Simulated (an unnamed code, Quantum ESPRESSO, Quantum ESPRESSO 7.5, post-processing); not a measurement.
## Ga chain with a H atom on top of one atom: ballistic transmission

How well does the junction conduct in the ballistic limit? It is: Ga chain with a H atom on top of one atom.

Program: Quantum ESPRESSO 7.5. Level of theory: plane-wave DFT, PBE, GBRV ultrasoft pseudopotentials (cross-check by the unnamed code with PAW datasets). Results are calculated unless marked as measured.

Most raw output is cut from this account.

### Step 1. The starting structure

The cell holds 12 atoms: 11 Ga and 1 H. Cell: a = 7.500 Å, b = 7.500 Å, c = 28.050 Å, α = 90.0°, β = 90.0°, γ = 90.0°. Regions: left lead, 5 atoms (5 Ga); channel, 2 atoms (1 Ga and 1 H); right lead, 5 atoms (5 Ga). Vacuum lies along a and b. The structure is stacked along c, and the current runs across the ab planes.

### Step 2. Ground state

One periodic cell holds a stretch of lead, the junction and more lead; the atoms stay as built.

scf.in reads:

```
&control
  prefix = 'scf'
  outdir = './out'
  pseudo_dir = './pseudo'
  calculation = 'scf'
  tprnfor = .true.
/
&system
  ibrav = 0
  nat = 12
  ntyp = 2
  ecutwfc = 34
  ecutrho = 170
  occupations = 'smearing'
  smearing = 'mv'
  degauss = 0.01
/
&electrons
  conv_thr = 1e-07
  mixing_beta = 0.25
  electron_maxstep = 120
  mixing_mode = 'local-TF'
/
ATOMIC_SPECIES
  Ga  69.7230  ga_pbe_v1.4.uspp.F.UPF
  H   1.0080  h_pbe_v1.4.uspp.F.UPF
CELL_PARAMETERS angstrom
  7.50000000000000 0.00000000000000 0.00000000000000
  0.00000000000000 7.50000000000000 0.00000000000000
  0.00000000000000 0.00000000000000 28.05000000000000
ATOMIC_POSITIONS crystal
  Ga  0.500000000000 0.500000000000 0.000000000000
  Ga  0.500000000000 0.500000000000 0.090909090909
  Ga  0.500000000000 0.500000000000 0.181818181818
  Ga  0.500000000000 0.500000000000 0.272727272727
  Ga  0.500000000000 0.500000000000 0.363636363636
  Ga  0.500000000000 0.500000000000 0.454545454545
  H   0.686653333000 0.500000000000 0.454545454545
  Ga  0.500000000000 0.500000000000 0.545454545455
  Ga  0.500000000000 0.500000000000 0.636363636364
  Ga  0.500000000000 0.500000000000 0.727272727273
  Ga  0.500000000000 0.500000000000 0.818181818182
  Ga  0.500000000000 0.500000000000 0.909090909091
K_POINTS automatic
  1 1 3 0 0 0
```

Started as:

```bash
> OMP_NUM_THREADS=1 mpirun -n 2 pw.x -nk 1 -in scf.in > scf.out
```

This step gave:

| Quantity | Value |
| --- | --- |
| free energy | -62161.4954 eV |
| Fermi energy | -1.758 eV |

The run needed 17 iterations to bring the estimated error under 1e-07 Ry; the largest force on any atom, held or free, is 4.00 eV/Å.

### Step 3. The open system

prefixt takes both regions from one run: the lead from 0 to bdl, the scattering region from bdl to bds (units of alat). ikind = 1 puts the same lead on both sides. The program's T_tot counts both spins in a run without spin; the tables below give T per spin.

cond.in reads:

```
&inputcond
  outdir = './out'
  prefixt = 'scf'
  tran_file = 'cond.dat'
  bdl = 0.6800000000
  bds = 3.7400000000
  ikind = 1
  ewind = 4.0
  epsproj = 1e-05
  nz1 = 7
  energy0 = 2.0
  denergy = -0.1
/
1
  0.00000000 0.00000000 1.00000000
41
```

Started as:

```bash
> OMP_NUM_THREADS=1 mpirun -n 2 pwcond.x -in cond.in > cond.out
```

Numbers from this step:

- lead channels at the Fermi level, one spin: 3
- transmission at the Fermi level, one spin: 2.129
- conductance: 2.129 G₀

Per spin. The open channels by energy, zero at the Fermi level:

energy (eV), open channels and a bar:
```
    -2.00       1.00 ##########
    -1.90       1.00 ##########
    -1.70       1.00 ##########
    -1.60       1.00 ##########
    -1.40       0.00 
    -1.30       1.00 ##########
    -1.20       1.00 ##########
    -1.00       1.00 ##########
    -0.90       1.00 ##########
    -0.80       1.00 ##########
    -0.60       1.00 ##########
    -0.50       1.00 ##########
    -0.30       1.00 ##########
    -0.20       1.00 ##########
    -0.10       3.00 ##############################
     0.00       3.00 ##############################
     0.10       3.00 ##############################
     0.20       3.00 ##############################
     0.30       3.00 ##############################
     0.50       3.00 ##############################
     0.60       3.00 ##############################
     0.80       3.00 ##############################
     0.90       3.00 ##############################
     1.00       3.00 ##############################
     1.20       3.00 ##############################
     1.30       2.00 ####################
     1.40       3.00 ##############################
     1.60       3.00 ##############################
     1.70       3.00 ##############################
     1.90       3.00 ##############################
     2.00       3.00 ##############################
```

Per spin. The transmission by energy, zero at the Fermi level:

```tsv
energy (eV)	transmission
-2.00	0.0739
-1.90	0.0244
-1.80	7.8e-4
-1.70	0.0104
-1.60	0.0437
-1.50	0.0271
-1.40	0
-1.20	0.701
-1.10	0.760
-1.00	0.815
-0.90	0.862
-0.80	0.898
-0.70	0.926
-0.60	0.948
-0.50	0.964
-0.40	0.977
-0.30	0.988
-0.20	0.998
-0.10	2.11
0.00	2.13
0.10	2.08
0.20	2.03
0.30	2.03
0.40	2.05
0.50	2.08
0.60	2.11
0.70	2.13
0.80	2.15
0.90	2.17
1.00	2.18
1.10	2.20
1.20	2.22
1.40	2.22
1.50	2.24
1.60	2.25
1.70	2.26
1.80	2.26
1.90	2.27
2.00	2.27
```

At no point does T exceed the number of channels. That doesn't clear the run: at some energies its lead has fewer channels than the second code's.

### Step 4. Transmission with pwcond.x, with epsproj = 0.001

How much does a setting matter? One run is repeated with a change.

cond.w.in is the input of step 3 with these lines changed:

```diff
@@ -3,3 +3,3 @@
   prefixt = 'scf'
-  tran_file = 'cond.dat'
+  tran_file = 'cond.w.dat'
   bdl = 0.6800000000
@@ -8,3 +8,3 @@
   ewind = 4.0
-  epsproj = 1e-05
+  epsproj = 0.001
   nz1 = 7
```

Started as:

```bash
> OMP_NUM_THREADS=1 mpirun -n 2 pwcond.x -in cond.w.in > cond.w.out
```

The changed values were drawn from a wide range, not chosen for quality; the comparison shows what they did here together.

Beside the run it was changed from:

```tsv
quantity	this run	unchanged run	difference
transmission at the Fermi level, one spin	2.130	2.129	0.0016
lead channels at the Fermi level, one spin	3	3	0
```

Over all energies T moves by up to 0.75, at 1.3 eV, where the two runs count unlike lead channels.

The physical values in this table move by up to 0.076 %.

### Step 5. Transmission with pwcond.x, with ewind, epsproj = [0.1, 0.1]

Another try, with an input changed as a hurried user might.

cond.bad.in reads:

```
&inputcond
  outdir = './out'
  prefixt = 'scf'
  tran_file = 'cond.bad.dat'
  bdl = 0.6800000000
  bds = 3.7400000000
  ikind = 1
  ewind = 0.1
  epsproj = 0.1
  nz1 = 7
  energy0 = 2.0
  denergy = -0.1
/
1
  0.00000000 0.00000000 1.00000000
41
```

Started as:

```bash
> OMP_NUM_THREADS=1 mpirun -n 2 pwcond.x -in cond.bad.in > cond.bad.out
```

The run finished, but its numbers are not taken as the system's. The fault: a window of plane waves far too small, with a loose projection threshold.

Beside the run it was changed from:

```tsv
quantity	this run	unchanged run	difference
transmission at the Fermi level, one spin	0.6941	2.129	-1.4
lead channels at the Fermi level, one spin	1	3	-2
```

Over all energies T moves by up to 1.5, at -0.1 eV, where the two runs count unlike lead channels.

The physical values in this table move by up to 67 %.

### Step 6. Cross-check with the unnamed code

As a check, the same structure is run in the unnamed code.

Level of this step: plane-wave DFT, PBE, unnamed-code PAW (unnamed code).

input.yaml reads:

```yaml
crystal:
  lattice:
    - [7.5, 0.0, 0.0]
    - [0.0, 7.5, 0.0]
    - [0.0, 0.0, 28.05]
  atoms:
    - { symbol: Ga, position: [0.5, 0.5, 0.0] }
    - { symbol: Ga, position: [0.5, 0.5, 0.0909090909] }
    - { symbol: Ga, position: [0.5, 0.5, 0.1818181818] }
    - { symbol: Ga, position: [0.5, 0.5, 0.2727272727] }
    - { symbol: Ga, position: [0.5, 0.5, 0.3636363636] }
    - { symbol: Ga, position: [0.5, 0.5, 0.4545454545] }
    - { symbol: H, position: [0.686653333, 0.5, 0.4545454545] }
    - { symbol: Ga, position: [0.5, 0.5, 0.5454545455] }
    - { symbol: Ga, position: [0.5, 0.5, 0.6363636364] }
    - { symbol: Ga, position: [0.5, 0.5, 0.7272727273] }
    - { symbol: Ga, position: [0.5, 0.5, 0.8181818182] }
    - { symbol: Ga, position: [0.5, 0.5, 0.9090909091] }
kpoints:
  mp_grid: { grid: [1, 1, 4] }
hamiltonian:
  xc: pbe
scf:
  occupations: { method: fermi_dirac, width: 0.1 }
  convergence: { dr2_threshold: 1.0e-08 }
output:
  transmission:
    leads: [[0, 1]]
    e_range: [-2.0, 2.0]
    de: 0.05
    kmesh: [1, 1]
    reduced_basis: true
  write_potential: true
  write_density: true
  volumetric_format: npy
  elf: true
```

Started as:

```bash
> dft run input.yaml --threads 2 --pin off --max-ram 4096MiB --backend cpu --events-out ev --progress --plain --runs-dir out
```

The job ended after 2.3 min (2 threads; peak memory 1.6 GiB; 4.4 min of CPU time).

Read from the output:

```
free energy                                  : -41614.1311 eV
energy at zero smearing                      : -41613.8155 eV
smearing term TS                             : 0.6312 eV
Fermi energy                                 : -1.921 eV
symmetry operations                          : 4
transmission at the Fermi level, one spin    : 2.115
step of the lead's Hamiltonian over a period : 10 meV
```

Per spin. Transmission against energy, zero at the Fermi level:

energy (eV), transmission and a bar:
```
    -2.00       0.05 #
    -1.90       0.01 
    -1.80       0.00 
    -1.70       0.03 
    -1.55       0.00 
    -1.45       1.00 #############
    -1.35       0.66 #########
    -1.25       0.71 #########
    -1.15       0.77 ##########
    -1.05       0.82 ###########
    -0.90       0.89 ############
    -0.80       0.92 ############
    -0.70       0.94 ############
    -0.60       0.96 #############
    -0.50       0.97 #############
    -0.40       0.98 #############
    -0.25       1.92 #########################
    -0.15       2.07 ###########################
    -0.05       2.11 ############################
     0.00       2.11 ############################
     0.05       2.11 ############################
     0.15       2.09 ############################
     0.25       2.08 ############################
     0.40       2.09 ############################
     0.50       2.11 ############################
     0.60       2.13 ############################
     0.70       2.15 ############################
     0.80       2.17 #############################
     0.90       2.18 #############################
     1.05       2.21 #############################
     1.15       2.22 #############################
     1.25       2.23 #############################
     1.35       2.24 ##############################
     1.45       2.25 ##############################
     1.55       2.25 ##############################
     1.70       2.26 ##############################
     1.80       2.27 ##############################
     1.90       2.27 ##############################
     2.00       2.27 ##############################
```

Per spin. Open channels against energy, zero at the Fermi level:

energy (eV), open channels and a bar from the least value:
```
   -2.000       1.00 
   -1.800       1.00 
   -1.600       1.00 
   -1.400       1.00 
   -1.200       1.00 
   -1.000       1.00 
   -0.800       1.00 
   -0.600       1.00 
   -0.400       1.00 
   -0.200       3.00 ##############################
    0.000       3.00 ##############################
    0.200       3.00 ##############################
    0.400       3.00 ##############################
    0.600       3.00 ##############################
    0.800       3.00 ##############################
    1.000       3.00 ##############################
    1.200       3.00 ##############################
    1.400       3.00 ##############################
    1.600       3.00 ##############################
    1.800       3.00 ##############################
    2.000       3.00 ##############################
```

Valence density in the ca plane at fractional y = 0.500, with atoms of Ga and H within 0.2 Å of it. It is the smooth field of the valence electrons, not physical close to the nuclei.

Ten steps, logarithmic in the rise over the least value, from '0' (0 e/Å³) to '9' (39 e/Å³), each cell a mean:
```
00000000000000000000000000000000000000000000
00000000000000000000000000000000000000000000
00000000000000000000000000000000000000000000
00000000000000000000000000000000000000000000
00000000000000000000001000000000000000000000
00000000000000000000012200000000000000000000
00000000000000000000123210000000000000000000
12110001211001121100122210011211001121100112
46521114652111465211146421114642112464211246
69831126983112798311279831127973113797211379
58731125873112586211268621126862112686211268
23311012331101232111123211112321001232100123
01100000110000011000011100000100000111000011
00000000000000000000000000000000000000000000
00000000000000000000000000000000000000000000
00000000000000000000000000000000000000000000
00000000000000000000000000000000000000000000
00000000000000000000000000000000000000000000
00000000000000000000000000000000000000000000
00000000000000000000000000000000000000000000
```
Columns run along c (16.0 Å, from fractional 0.17 to 0.74 of the cell), rows up along a (7.5 Å). Atoms in or near the plane, at fractional coordinates: Ga at (0.18, 0.50), Ga at (0.27, 0.50), Ga at (0.36, 0.50), Ga at (0.45, 0.50), H at (0.45, 0.69), Ga at (0.55, 0.50), Ga at (0.64, 0.50), Ga at (0.73, 0.50).

ELF in the ca plane at fractional y = 0.500, with atoms of Ga and H within 0.2 Å of it. It is the smooth field of the valence electrons, not physical close to the nuclei.

Values in units of 1e-1, 11 rows by 16 columns, each cell a mean:
```
0.1 0.1 0.1 0.0 0.0 0.0 0.0 1.7 3.1 0.3 0.0 0.0 0.0 0.1 0.1 0.1
1.2 0.9 0.8 0.5 0.3 0.4 0.4 6.3 8.9 1.8 0.3 0.3 0.4 0.8 0.8 1.1
3.4 2.6 2.6 2.2 1.3 2.1 1.2 8.0 9.8 3.1 1.8 1.7 1.6 2.7 2.3 3.3
4.2 4.4 4.2 3.6 3.6 3.7 2.7 7.2 9.3 3.3 3.4 3.8 3.5 3.8 4.4 4.3
2.1 4.1 3.3 2.4 4.6 2.2 3.4 3.2 2.9 3.6 2.3 3.7 3.6 2.2 4.7 2.4
1.2 3.6 2.5 1.8 4.4 1.4 3.5 2.6 1.4 4.4 1.6 3.1 3.2 1.4 4.4 1.7
2.8 4.1 3.6 3.1 4.4 2.5 4.5 4.9 3.8 5.7 2.7 3.5 4.1 2.8 4.6 3.0
4.5 3.7 3.9 4.2 2.8 2.6 3.9 6.8 7.4 5.2 3.0 2.5 3.7 4.2 3.4 4.3
2.8 1.7 1.9 2.2 0.8 0.7 1.3 4.5 5.8 2.3 0.8 0.6 1.6 2.3 1.5 2.5
0.8 0.5 0.5 0.5 0.2 0.1 0.2 0.8 1.2 0.3 0.1 0.1 0.3 0.5 0.4 0.7
0.0 0.0 0.0 0.0 0.0 0.0 0.0 0.0 0.0 0.0 0.0 0.0 0.0 0.0 0.0 0.0
```
Columns run along c (16.0 Å, from fractional 0.17 to 0.74 of the cell), rows up along a (7.5 Å). Atoms in or near the plane, at fractional coordinates: Ga at (0.18, 0.50), Ga at (0.27, 0.50), Ga at (0.36, 0.50), Ga at (0.45, 0.50), H at (0.45, 0.69), Ga at (0.55, 0.50), Ga at (0.64, 0.50), Ga at (0.73, 0.50).

The unnamed code finds T = 2.11 against pwcond's 2.13.

### Step 7. All levels side by side

All levels:

```tsv
step	T at the Fermi level (per spin)	conductance (G0)	r.m.s. T(E) from the first	CPU time of the step (s)	peak memory (GiB)
unnamed code	2.115	-	0	263.4	1.626
pwcond	2.129	2.129	0.2574	-	-
pwcond, changed setting	2.13	2.13	0.2027	-	-
```

Per spin. The transmission by energy, zero at the Fermi level:

```tsv
energy (eV)	unnamed code	pwcond	pwcond, changed setting
-2.00	0.0488	0.0739	0.0806
-1.90	0.00906	0.0244	0.0285
-1.70	0.0267	0.0104	0.00891
-1.60	0.0463	0.0437	0.0458
-1.40	0.697	0	0
-1.30	0.678	0.681	0.668
-1.20	0.737	0.701	0.685
-1.00	0.846	0.815	0.806
-0.90	0.886	0.862	0.855
-0.80	0.917	0.898	0.893
-0.60	0.958	0.948	0.945
-0.50	0.972	0.964	0.963
-0.30	0.992	0.988	0.987
-0.20	2.03	0.998	0.998
-0.10	2.10	2.11	2.11
0.00	2.11	2.13	2.13
0.10	2.10	2.08	2.08
0.20	2.09	2.03	2.03
0.30	2.08	2.03	2.03
0.50	2.11	2.08	2.08
0.60	2.13	2.11	2.11
0.80	2.17	2.15	2.15
0.90	2.18	2.17	2.17
1.00	2.20	2.18	2.18
1.20	2.22	2.22	2.22
1.30	2.23	1.17	1.92
1.40	2.24	2.22	2.22
1.60	2.26	2.25	2.25
1.70	2.26	2.26	2.26
1.90	2.27	2.27	2.27
2.00	2.27	2.27	2.27
```

### Step 8. By hand

G = 2.13 × 77.48 µS = 165 µS a cell, a resistance of 6.06 kΩ.

### Step 9. What came out

| Property | Result |
| --- | --- |
| conductance from T at the Fermi level, a cell (G₀ = 2e²/h) | 2.13 G₀ |
| lead channels per spin | 3.00 |
| the same conductance by the unnamed code | 2.11 G₀ |

What this shows: The junction conducts 2.13 G₀ a cell at the Fermi level (PBE, GBRV ultrasoft). At the Fermi level the junction passes 71 % of what the leads offer. At the Fermi level pwcond and the unnamed code differ by 0.67 %, a close match. Over -2 to 2 eV, T lies between 0 and 2.3 per spin. pwcond's lead, cut out of the junction cell, has fewer channels than the unnamed code's near 1.3 eV, so its T is in doubt there. The geometry is as built, not relaxed, and the leads are short.

[Logs are printed without paths, hosts, clocks, repeated set-up lines and the standing remarks that a program may print on its own settings, such as how far it seeks lower states.]

[Hosts, paths, dates, database ids (printed as entryN), source tags and the programs' standing remarks are cut or masked in the printed files.]

[Maps of the electrostatic potential energy from the unnamed code leave out the sawtooth potential of an applied field or a dipole correction, so their vacuum need not be flat; planar profiles and work functions include it.]
